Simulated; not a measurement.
## Phonons of HfAgPd in the AlB2 type

Question: is the lattice of HfAgPd in the AlB2 type stable, and if so, what are its coupling constant and resistivity?

Main program and level: unnamed code; DFT PBE, scalar-relativistic, plane waves, PAW; PAW set soft_1.

The structure was built from a prototype and need not be the compound's stable phase.

**1. Starting point**

It takes space group P-6m2 (No. 187, hexagonal). Conventional cell: a = 3.908 Å, b = 3.908 Å, c = 4.103 Å, α = 90.00°, β = 90.00°, γ = 120.00°. Nearest to Hf lie 6 Pd at 3.05 Å and 6 Ag at 3.05 Å. Ag has 3 Pd at 2.26 Å and 6 Hf at 3.05 Å nearest. Nearest to Pd lie 3 Ag at 2.26 Å and 6 Hf at 3.05 Å. Farther neighbours are not listed.

**2. Rough relaxation**

Large forces or a large pressure at the start call for a first relaxation with loose thresholds.

The input, input.yaml:

```yaml
crystal:
  lattice:
    - [3.90787, 0.0, 0.0]
    - [-1.95393, 3.38431, 0.0]
    - [0.0, 0.0, 4.10326]
  atoms:
    - { symbol: Hf, position: [0.0, 0.0, 0.0] }
    - { symbol: Ag, position: [0.33333333, 0.66666667, 0.5] }
    - { symbol: Pd, position: [0.66666667, 0.33333333, 0.5] }
kpoints:
  mp_grid: { grid: [6, 6, 6] }
hamiltonian:
  xc: pbe
  pseudopotentials: { kind: paw, paw: { folder: soft_1 } }
scf:
  occupations: { method: gaussian, width: 0.1 }
output:
  forces: true
  stress: true
  eigenvalues: true
relax:
  adjacent_minimum: "off"
  f_tol: 0.05
  max_steps: 80
  cell: { stress_tol: 0.5 }
```

Run with:

```sh
$ dft run input.yaml --threads 4 --pin off --max-ram 12288MiB --backend cpu --events-out ev --progress --plain --runs-dir out
```

Numbers of over 12 decimals in the logs are rounded to 6 here.

The program printed:

```text
The last accepted step is kept in <dir> (removed where the run ends without a failure and the disk answers)
Engine: dft, aarch64-unknown-linux-gnu
Pseudopotentials: kind: paw
Pseudopotential: Hf, paw, valence charge 26, recommended cutoff 420 eV (normal), soft_1/Hf.paw
Pseudopotential: Ag, paw, valence charge 19, recommended cutoff 420 eV (normal), soft_1/Ag.paw
Pseudopotential: Pd, paw, valence charge 18, recommended cutoff 420 eV (normal), soft_1/Pd.paw
Functional definition: PBE
  parameter kappa = 0.804
  parameter beta = 0.066725
  exchange = pbe_x(kappa = kappa, mu = beta*pi^2/3)
  correlation = pbe_c(beta = beta)
Crystal: 3 atoms, lattice volume = 54.267 Å³
Basis set: ecut = 420 eV, 1105 PW (Γ), exchange–correlation on 54×54×60 points (8 copies of the dense FFT grid, shifted against one another)
Bands: 38, of which v1, the nominal top of the filled ones, is band 32 counted from 1 (31 counted from 0)
Symmetry: 12 space group operations
Space group: P-6m2 (ITA 187), of the structure as read, at distance tolerance 3.8e-5 Å
k-points: 28 of 216 (time reversal used)
Non-local potential: Hf, projectors of the file, l = 0: 3, l = 1: 2, l = 2: 2, l = 3: 3
Non-local potential: Ag, projectors of the file, l = 0: 3, l = 1: 2, l = 2: 2, l = 3: 1
Non-local potential: Pd, projectors of the file, l = 0: 2, l = 1: 2, l = 2: 2, l = 3: 1
PAW form: soft (Blöchl's): semilocal exchange-correlation on the pseudo side does not see the compensation charge
PAW one-centre angular grid: Hf, 590 points (default); XC on 64 Gauss nodes
PAW one-centre angular grid: Ag, 590 points (default); XC on 64 Gauss nodes
PAW one-centre angular grid: Pd, 590 points (default); XC on 64 Gauss nodes
Initial density: superposition of atomic densities (chi_scale 0.1, normalization cell, long waves kept (reshape's long-wave potential 0.00 eV rms))
Initial wavefunctions: pseudopotential atomic-orbital guess
Functional: x = pbe(κ = 0.804, μ = 0.219515), c = pbe(β = 0.066725)
SCF iter   1: F=—  HF=-30304.268442 eV  |F-HF|=—  |Δ(HF+E_count)|=         —  Δρ=5.03e-1  dr2=2.90e2  ethr=3.10e-3  ⟨swp⟩=4.9  Hψ=3358  notcnv=0
preconditioner: auto → Kerker (q_TF=auto, 2.797 Å⁻¹)  [metal: Δε(μ)=0.044 eV  Ē_g=11.630 eV  σ=0.100 eV  W_gap=0.24  n_scr=20 (ndim 8)  ℏωp=31.5 eV  f_vac=0.000  D(μ)=4.63/eV (n_scr^D=58)]
SCF iter   2: F=—  HF=-30286.614120 eV  |F-HF|=—  |Δ(HF+E_count)|=    1.77e1  Δρ=1.79e-1  dr2=3.77e1  ethr=3.10e-3  ⟨swp⟩=3.1  Hψ=2473  notcnv=0  defer=32
SCF iter   3: F=—  HF=-30283.674949 eV  |F-HF|=—  |Δ(HF+E_count)|=    2.94e0  Δρ=4.83e-2  dr2=2.87e0  ethr=3.10e-3  ⟨swp⟩=2.5  Hψ=1985  notcnv=0  defer=29
SCF iter   4: F=—  HF=-30283.282648 eV  |F-HF|=—  |Δ(HF+E_count)|=   3.92e-1  Δρ=2.82e-2  dr2=9.25e-1  ethr=3.10e-3  ⟨swp⟩=2.1  Hψ=1898  notcnv=0  defer=32
SCF iter   5: F=—  HF=-30283.151410 eV  |F-HF|=—  |Δ(HF+E_count)|=   1.31e-1  Δρ=1.07e-2  dr2=1.62e-1  ethr=1.47e-3  ⟨swp⟩=2.8  Hψ=1721  notcnv=0  defer=30
SCF iter   6: F=—  HF=-30283.126163 eV  |F-HF|=—  |Δ(HF+E_count)|=   2.52e-2  Δρ=5.18e-3  dr2=3.37e-2  ethr=2.57e-4  ⟨swp⟩=1.5  Hψ=1241  notcnv=0  defer=31
SCF iter   7: F=—  HF=-30283.119822 eV  |F-HF|=—  |Δ(HF+E_count)|=   6.34e-3  Δρ=1.39e-3  dr2=1.83e-3  ethr=5.35e-5  ⟨swp⟩=1.9  Hψ=1188  notcnv=0  defer=31
SCF iter   8: F=—  HF=-30283.119801 eV  |F-HF|=—  |Δ(HF+E_count)|=   2.07e-5  Δρ=8.81e-4  dr2=9.00e-4  ethr=2.91e-6  ⟨swp⟩=1.0  Hψ=1043  notcnv=0  defer=31
SCF iter   9: F=—  HF=-30283.119625 eV  |F-HF|=—  |Δ(HF+E_count)|=   1.76e-4  Δρ=3.17e-4  dr2=1.05e-4  ethr=1.43e-6  ⟨swp⟩=1.8  Hψ=1107  notcnv=0  defer=31
SCF iter  10: F=—  HF=-30283.119590 eV  |F-HF|=—  |Δ(HF+E_count)|=   3.54e-5  Δρ=4.41e-5  dr2=1.87e-6  ethr=1.67e-7  ⟨swp⟩=2.0  Hψ=1669  notcnv=0  defer=31
SCF iter  11: F=—  HF=-30283.119564 eV  |F-HF|=—  |Δ(HF+E_count)|=   2.58e-5  Δρ=1.80e-5  dr2=2.69e-7  ethr=2.97e-9  ⟨swp⟩=2.2  Hψ=1788  notcnv=0  defer=31
SCF iter  12: F=-30283.119564 eV  HF=-30283.119564 eV  |F-HF|=2.19e-8  |Δ(HF+E_count)|=   2.54e-8  Δρ=4.86e-6  dr2=1.69e-8  ethr=1.59e-10  ⟨swp⟩=9.6  Hψ=4797  notcnv=0
SCF 1 converged in 12 iterations: F = -30283.119564 eV  dr2 = 1.69e-8
  greatest PAW one-centre occupation: 1.002 electrons in one spin orbital (limit 2), on the Ag atom at site 1 (counted from 0), in its partial waves of l = 0
relax step   1: F+E_penalty+E_count = -30283.11956407 eV  Δ(F+E_penalty+E_count) = +0.000e0 eV  max|allowed force component| = 7.710e-17 eV/Å  Δτ_max = 0.0000 Å  P = +31.372 GPa  Ω = 54.267 Å³  (12 SCF iters, dr2 threshold 1.00e-7 eV, accepted)
Crystal: 3 atoms, lattice volume = 58.793 Å³
Basis set: ecut = 420 eV, 1165 PW (Γ), exchange–correlation on 54×54×60 points (8 copies of the dense FFT grid, shifted against one another)
Initial density: handed on by an earlier stage of this run
Initial wavefunctions: those handed on with the density
iter 1 solved again at ethr=9.54e-4 eV; its pass at ethr=3.10e-3 eV (dr2=6.01e-1 eV) is discarded
SCF iter   1: F=—  HF=-30284.502996 eV  |F-HF|=—  |Δ(HF+E_count)|=         —  Δρ=2.01e-2  dr2=6.03e-1  ethr=9.54e-4  ⟨swp⟩=1.3  Hψ=5753  notcnv=0
preconditioner: auto → Kerker (q_TF=auto, 2.760 Å⁻¹)  [metal: Δε(μ)=0.054 eV  Ē_g=13.524 eV  σ=0.100 eV  W_gap=0.29  n_scr=20 (ndim 8)  ℏωp=32.5 eV  f_vac=0.000  D(μ)=3.46/eV (n_scr^D=28)]
SCF iter   2: F=—  HF=-30284.409374 eV  |F-HF|=—  |Δ(HF+E_count)|=   9.36e-2  Δρ=8.81e-3  dr2=6.22e-2  ethr=9.54e-4  ⟨swp⟩=2.6  Hψ=1697  notcnv=0
SCF iter   3: F=—  HF=-30284.396658 eV  |F-HF|=—  |Δ(HF+E_count)|=   1.27e-2  Δρ=4.60e-3  dr2=2.05e-2  ethr=9.87e-5  ⟨swp⟩=2.0  Hψ=1565  notcnv=0  defer=1
SCF iter   4: F=—  HF=-30284.392953 eV  |F-HF|=—  |Δ(HF+E_count)|=   3.70e-3  Δρ=1.54e-3  dr2=1.50e-3  ethr=3.25e-5  ⟨swp⟩=2.1  Hψ=1858  notcnv=0  defer=1
SCF iter   5: F=—  HF=-30284.391954 eV  |F-HF|=—  |Δ(HF+E_count)|=   9.99e-4  Δρ=6.52e-4  dr2=2.92e-4  ethr=2.38e-6  ⟨swp⟩=3.0  Hψ=1997  notcnv=0  defer=1
SCF iter   6: F=—  HF=-30284.391822 eV  |F-HF|=—  |Δ(HF+E_count)|=   1.32e-4  Δρ=2.67e-4  dr2=5.59e-5  ethr=4.63e-7  ⟨swp⟩=2.0  Hψ=1788  notcnv=0  defer=1
SCF iter   7: F=—  HF=-30284.391811 eV  |F-HF|=—  |Δ(HF+E_count)|=   1.11e-5  Δρ=1.37e-4  dr2=1.09e-5  ethr=8.88e-8  ⟨swp⟩=2.0  Hψ=1892  notcnv=0  defer=1
SCF iter   8: F=—  HF=-30284.391809 eV  |F-HF|=—  |Δ(HF+E_count)|=   1.55e-6  Δρ=4.78e-5  dr2=9.89e-7  ethr=1.74e-8  ⟨swp⟩=2.0  Hψ=1713  notcnv=0  defer=1
SCF iter   9: F=-30284.391809 eV  HF=-30284.391809 eV  |F-HF|=2.34e-7  |Δ(HF+E_count)|=   3.31e-7  Δρ=2.18e-5  dr2=2.70e-7  ethr=4.76e-10  ⟨swp⟩=9.8  Hψ=5843  notcnv=0
SCF 2 converged in 9 iterations: F = -30284.391809 eV  dr2 = 2.70e-7
[...]
[... from here on, the SCF cycles and remarks between the steps are left out ...]
relax step   4: F+E_penalty+E_count = -30285.58452862 eV  Δ(F+E_penalty+E_count) = -4.989e-1 eV  max|allowed force component| = 9.714e-17 eV/Å  Δτ_max = 0.0000 Å  P = +1.396 GPa  Ω = 58.519 Å³  energy of the carried Pulay correction = -2.329e-3 eV  (8 SCF iters, dr2 threshold 3.00e-7 eV, accepted)
relax step   5: F+E_penalty+E_count = -30285.93662264 eV  Δ(F+E_penalty+E_count) = -3.521e-1 eV  max|allowed force component| = 4.780e-17 eV/Å  Δτ_max = 0.0000 Å  P = +0.588 GPa  Ω = 57.221 Å³  energy of the carried Pulay correction = -1.820e-3 eV  (8 SCF iters, dr2 threshold 3.00e-7 eV, accepted)
relax step   6: F+E_penalty+E_count = -30286.22358166 eV  Δ(F+E_penalty+E_count) = -2.870e-1 eV  max|allowed force component| = 4.009e-17 eV/Å  Δτ_max = 0.0000 Å  P = +0.710 GPa  Ω = 55.588 Å³  energy of the carried Pulay correction = -1.132e-3 eV  (9 SCF iters, dr2 threshold 3.00e-7 eV, accepted)
relax step   7: F+E_penalty+E_count = -30286.40931280 eV  Δ(F+E_penalty+E_count) = -1.857e-1 eV  max|allowed force component| = 2.467e-17 eV/Å  Δτ_max = 0.0000 Å  P = +1.907 GPa  Ω = 53.848 Å³  energy of the carried Pulay correction = -3.661e-4 eV  (9 SCF iters, dr2 threshold 3.00e-7 eV, accepted)
relax step   8: F+E_penalty+E_count = -30286.45770754 eV  Δ(F+E_penalty+E_count) = -4.839e-2 eV  max|allowed force component| = 1.041e-17 eV/Å  Δτ_max = 0.0000 Å  P = +0.638 GPa  Ω = 52.898 Å³  energy of the carried Pulay correction = +1.442e-5 eV  (9 SCF iters, dr2 threshold 3.00e-7 eV, accepted)
relax step   9: F+E_penalty+E_count = -30286.46487766 eV  Δ(F+E_penalty+E_count) = -7.170e-3 eV  max|allowed force component| = 1.889e-17 eV/Å  Δτ_max = 0.0000 Å  P = -1.466 GPa  Ω = 54.110 Å³  energy of the carried Pulay correction = -5.618e-4 eV  (8 SCF iters, dr2 threshold 3.00e-7 eV, accepted)
relax step  10: F+E_penalty+E_count = -30286.46859054 eV  Δ(F+E_penalty+E_count) = -3.713e-3 eV  max|allowed force component| = 3.624e-17 eV/Å  Δτ_max = 0.0000 Å  P = -0.094 GPa  Ω = 53.522 Å³  energy of the carried Pulay correction = -2.733e-4 eV  (7 SCF iters, dr2 threshold 3.00e-7 eV, accepted)
relax step  11: F+E_penalty+E_count = -30286.52518562 eV  Δ(F+E_penalty+E_count) = -5.660e-2 eV  max|allowed force component| = 4.240e-17 eV/Å  Δτ_max = 0.0000 Å  P = +1.773 GPa  Ω = 53.522 Å³  stress off target by 2.75e0 GPa  SCF on the basis re-selected at this cell (its energy is not comparable with the rows above)  (7 SCF iters)
relax step  12: F+E_penalty+E_count = -30286.53352036 eV  Δ(F+E_penalty+E_count) = -8.335e-3 eV  max|allowed force component| = 3.547e-17 eV/Å  Δτ_max = 0.0000 Å  P = +0.453 GPa  Ω = 53.889 Å³  energy of the carried Pulay correction = -1.972e-4 eV  (6 SCF iters, dr2 threshold 3.00e-7 eV, accepted)
relax step  13: F+E_penalty+E_count = -30286.53398016 eV  Δ(F+E_penalty+E_count) = -4.598e-4 eV  max|allowed force component| = 2.159e-17 eV/Å  Δτ_max = 0.0000 Å  P = +0.028 GPa  Ω = 54.021 Å³  energy of the carried Pulay correction = -2.654e-4 eV  (6 SCF iters, dr2 threshold 3.00e-7 eV, accepted)
iter 1 solved again at ethr=1.08e-8 eV; its pass at ethr=3.10e-3 eV (dr2=6.83e-6 eV) is discarded
SCF iter   1: F=—  HF=-30286.534149 eV  |F-HF|=—  |Δ(HF+E_count)|=         —  Δρ=1.74e-4  dr2=4.12e-7  ethr=1.08e-8  ⟨swp⟩=3.4  Hψ=6799  notcnv=0
preconditioner: auto → Kerker (q_TF=auto, 2.799 Å⁻¹)  [metal: Δε(μ)=0.053 eV  Ē_g=13.722 eV  σ=0.100 eV  W_gap=0.29  n_scr=26 (ndim 8)  ℏωp=33.9 eV  f_vac=0.000  D(μ)=2.63/eV (n_scr^D=26)]
SCF iter   2: F=—  HF=-30286.534208 eV  |F-HF|=—  |Δ(HF+E_count)|=   5.89e-5  Δρ=8.89e-5  dr2=1.17e-7  ethr=6.55e-10  ⟨swp⟩=2.2  Hψ=1649  notcnv=0
SCF iter   3: F=—  HF=-30286.534220 eV  |F-HF|=—  |Δ(HF+E_count)|=   1.22e-5  Δρ=2.24e-5  dr2=1.05e-8  ethr=1.86e-10  ⟨swp⟩=2.1  Hψ=1741  notcnv=0
iter 4 did not close the SCF: its close was put off for the readings that it lacked (scf_convergence_deferred on its scf_iter line)
SCF iter   4: F=-30286.534221 eV  HF=-30286.534221 eV  |F-HF|=1.75e-10  |Δ(HF+E_count)|=   8.03e-7  Δρ=1.34e-6  dr2=8.12e-10  ethr=1.66e-11  ⟨swp⟩=2.4  Hψ=1816  notcnv=0
iter 5 did not close the SCF: its close was put off for the readings that it lacked (scf_convergence_deferred on its scf_iter line)
SCF iter   5: F=-30286.534221 eV  HF=-30286.534221 eV  |F-HF|=3.64e-11  |Δ(HF+E_count)|=  5.82e-11  Δρ=4.77e-7  dr2=1.80e-10  ethr=1.29e-12  ⟨swp⟩=2.0  Hψ=1832  notcnv=0
SCF iter   6: F=-30286.534221 eV  HF=-30286.534221 eV  |F-HF|=1.09e-11  |Δ(HF+E_count)|=  1.82e-11  Δρ=1.33e-7  dr2=1.28e-11  ethr=1.00e-12  ⟨swp⟩=2.7  Hψ=3314  notcnv=0
SCF 14 converged in 6 iterations: F = -30286.534221 eV  dr2 = 1.28e-11
relax step  14: F+E_penalty+E_count = -30286.53422073 eV  Δ(F+E_penalty+E_count) = -2.406e-4 eV  max|allowed force component| = 2.159e-17 eV/Å  Δτ_max = 0.0000 Å  P = +0.025 GPa  Ω = 54.021 Å³  stress off target by 4.66e-2 GPa  SCF on the basis re-selected at this cell (its energy is not comparable with the rows above)  (6 SCF iters)
basis re-selected at this cell: Δ(F+E_penalty+E_count) = -2.406e-4 eV, ΔP = -0.003 GPa vs the last step (what re-selecting the basis moved, of the pressure what is left beyond the Pulay correction that the steps carried, after the strain that the cell walked since its last selection, with what the two solves' SCF thresholds leave and, on support functions, any second-order correction that the steps lacked; it is no m [...]
SCF converged after 6 iterations
Free energy (F): -30286.534221 eV
Harris-Foulkes:  -30286.534221 eV  (|F-HF|=1.09e-11)
Internal energy: -30286.521068 eV  (E = F + TS)
E sigma→0 (E₀):  -30286.527645 eV
Entropy (-TS):   -0.013152 eV (-4.384 meV/atom)
Fermi energy:    18.463417 eV
--- Per-component energies (eV) ---
  E_band       = -396.843432
  E_kinetic    = 1322.629447
  E_local      = -10247.025408  (includes V_loc(G=0)·N_el)
  E_nonlocal   = 458.188028
  E_hartree    = 4841.221903
  E_xc         = -564.788240
  E_vxc        = -632.254504  (∫ρ·V_xc dr)
  E_paw        = -15460.371238  (= ΣΔE_a)
  E_vpaw       = -980.825633  (= ΣTr[D̂ρ^β])
  E_aug_tail   = 0.000685  (compensation charges beyond the density's cutoff)
  E_ewald      = -10636.376245
  E_smearing   = -0.013152  (= −TS)
  E_closure    = -0.000000  (closes the sum)
  Σ components = -30286.534221   (vs F -30286.534221, Δ=0.00e0)
--- Forces (eV/Å), atoms counted from 1 ---
  atom   1  Hf     0.00000000     0.00000000     0.00000000
  atom   2  Ag    -0.00000000    -0.00000000    -0.00000000
  atom   3  Pd     0.00000000    -0.00000000     0.00000000
  max |Σ_I F_I| component: 1.39e-17 eV/Å
--- Stress (GPa, compression-positive) ---
        0.013822      -0.000000      -0.000000
        0.000000       0.013822      -0.000000
       -0.000000      -0.000000       0.046640
  P = ⅓ Tr σ = 0.0248 GPa (0.248 kbar)
--- Band table (eV; the first three rows and the last of 28) ---
  k-point 0: bands = [... 28 lower, 16.6547, 16.6547, 17.4549, 17.9120, 17.9120, 23.1278, 23.1278, 23.8526, ... 2 higher]
  k-point 1: bands = [... 28 lower, 16.1563, 16.1563, 18.5066, 18.8966, 18.8966, 21.6668, 21.6668, 24.0282, ... 2 higher]
  k-point 2: bands = [... 28 lower, 15.5614, 16.4240, 20.2963, 20.3378, 20.3378, 20.6907, 20.6907, 24.3410, ... 2 higher]
  k-point 27: bands = [... 28 lower, 16.7862, 17.3454, 18.7133, 18.8569, 19.1373, 20.3479, 22.0331, 23.5109, ... 2 higher]
--- Relaxed structure (12 steps of the walk, 12 accepted, 2 SCFs on fresh bases) ---
  F+E_penalty+E_count = -30286.53422073 eV   max|allowed force component| = 2.159e-17 eV/Å   (the final SCF, on the basis selected at the relaxed cell)
  cell:  # Å, volume = 54.0210 Å³
    - [4.648707, -3.434011800905853e-6, 7.734674754288529e-18]
    - [-2.324351, 4.025900, -3.867332429001084e-18]
    - [8.121407197570075e-18, 0, 2.886471]
  atoms:
    - { symbol: Hf, position: [0, 0, 0] }
    - { symbol: Ag, position: [0.333333, 0.666667, 0.500000] }
    - { symbol: Pd, position: [0.666667, 0.333333, 0.500000] }
```

Elapsed: 27 s, on 4 threads of Arm Neoverse V2, shared host; peak memory 0.44 GiB.

Relaxation path:

```
step  energy less that of the first step (eV)  largest force component (eV/Å)  pressure (GPa)  volume (Å³)
   1                                   0.0000                          0.0000           31.37        54.27
   2                                  -1.2722                          0.0000           10.12        58.79
   3                                  -1.9660                          0.0000            4.06        59.19
   4                                  -2.4650                          0.0000            1.40        58.52
   5                                  -2.8171                          0.0000            0.59        57.22
   6                                  -3.1040                          0.0000            0.71        55.59
   7                                  -3.2897                          0.0000            1.91        53.85
   8                                  -3.3381                          0.0000            0.64        52.90
   9                                  -3.3453                          0.0000           -1.47        54.11
  10                                  -3.3490                          0.0000           -0.09        53.52
 11*                                  -3.4056                          0.0000            1.77        53.52
  12                                  -3.4140                          0.0000            0.45        53.89
  13                                  -3.4144                          0.0000            0.03        54.02
 14*                                  -3.4147                          0.0000            0.02        54.02
```

Relaxation steps marked * repeat the geometry before them on a plane-wave basis chosen anew for their cell, so energy and pressure can jump there.

The run keeps the 12 symmetry operations that it works with, so distortions that break them were not tested.

```
     cell as run  before  after   change
           a (Å)   3.908  4.649  +19.0 %
           b (Å)   3.908  4.649  +19.0 %
           c (Å)   4.103  2.886  -29.7 %
volume (Å³/atom)   18.09  18.01   -0.5 %
```

Final coordinates:

```xyz
3
Lattice="4.6487 0.0000 0.0000 -2.3244 4.0259 0.0000 0.0000 0.0000 2.8865" Properties=species:S:1:pos:R:3 pbc="T T T"
Hf    0.0000    0.0000    0.0000
Ag    0.0000    2.6839    1.4432
Pd    2.3244    1.3420    1.4432
```

Numbers from this step:

```yaml
pressure: 0.02476 GPa
volume_per_atom: 18.01 Å³/atom
metallic_on_mesh: yes
gap_on_the_k_mesh: 0 eV
```

The largest force is now zero by symmetry and the largest stress component 0.047 GPa.

**3. Relaxing cell and atoms**

The structure is brought to rest under this functional.

input.yaml, the sections that differ from step 2:

```yaml
crystal:
  lattice:
    - [4.6487074155, -3.434e-06, 0.0]
    - [-2.3243507338, 4.0259004336, 0.0]
    - [0.0, 0.0, 2.8864711946]
  atoms:
    - { symbol: Hf, position: [0.0, 0.0, 0.0] }
    - { symbol: Ag, position: [0.3333333333, 0.6666666667, 0.5] }
    - { symbol: Pd, position: [0.6666666667, 0.3333333333, 0.5] }
kpoints:
  mp_grid: { grid: [9, 9, 10] }
relax:
  adjacent_minimum: "off"
  f_tol: 0.005
  max_steps: 80
  cell: { stress_tol: 0.05 }
# hamiltonian, scf, output: as in step 2
```

The program printed:

```text
[the first part of the log is left out]
  E_vxc        = -632.273291  (∫ρ·V_xc dr)
  E_paw        = -15460.435696  (= ΣΔE_a)
  E_vpaw       = -980.931466  (= ΣTr[D̂ρ^β])
  E_aug_tail   = 0.000692  (compensation charges beyond the density's cutoff)
  E_ewald      = -10634.031019
  E_smearing   = -0.011649  (= −TS)
  E_closure    = -0.000000  (closes the sum)
  Σ components = -30286.554615   (vs F -30286.554615, Δ=0.00e0)
[...]
--- Stress (GPa, compression-positive) ---
        0.046609      -0.000000       0.000000
       -0.000000       0.046609       0.000000
        0.000000       0.000000       0.017031
  P = ⅓ Tr σ = 0.0367 GPa (0.367 kbar)
--- Band table (eV; the first three rows and the last of 72) ---
[...]
--- Relaxed structure (3 steps of the walk, 3 accepted, 1 SCFs on fresh bases) ---
[...]
cell:  # Å, volume = 54.0584 Å³
    - [4.642216, -3.429215815505944e-6, 0.0]
    - [-2.321105, 4.020279, 0.0]
    - [0.0, 0.0, 2.896554]
  atoms:
    - { symbol: Hf, position: [0, 0, 0.0] }
    - { symbol: Ag, position: [0.333333, 0.666667, 0.5] }
    - { symbol: Pd, position: [0.666667, 0.333333, 0.5] }
```

Wall time 17 s (4 threads); peak memory 0.52 GiB; 62 s of CPU time.

Step by step:

```
step  energy less that of the first step (eV)  largest force component (eV/Å)  pressure (GPa)  volume (Å³)
   1                                   0.0000                          0.0000            0.05        54.02
   2                                  -0.0003                          0.0000           -0.12        54.14
   3                                  -0.0005                          0.0000            0.04        54.06
   4                                  -0.0005                          0.0000            0.04        54.06
```

The log counts 1 steps on a newly chosen plane-wave basis, not all of them marked here; energy and pressure can jump at such steps.

```
conventional cell, symmetrised  before  after  change
                         a (Å)   4.649  4.642  -0.1 %
                         b (Å)   4.649  4.642  -0.1 %
                         c (Å)   2.886  2.897  +0.3 %
              volume (Å³/atom)   18.01  18.02  +0.1 %
```

Final coordinates:

```xyz
3
Lattice="4.6422 0.0000 0.0000 -2.3211 4.0203 0.0000 0.0000 0.0000 2.8966" Properties=species:S:1:pos:R:3 pbc="T T T"
Hf    0.0000    0.0000    0.0000
Ag    0.0000    2.6802    1.4483
Pd    2.3211    1.3401    1.4483
```

This step gave:

```yaml
pressure: 0.03675 GPa
volume_per_atom: 18.02 Å³/atom
```

The largest force is now zero by symmetry and the largest stress component 0.047 GPa.

(Continued in part 2 of 3.)

[Logs are printed without paths, hosts, clocks, repeated set-up lines and the standing remarks that a program may print on its own settings, such as how far it seeks lower states.]

[Hosts, paths, dates, database ids (printed as entryN), source tags and the programs' standing remarks are cut or masked in the printed files.]
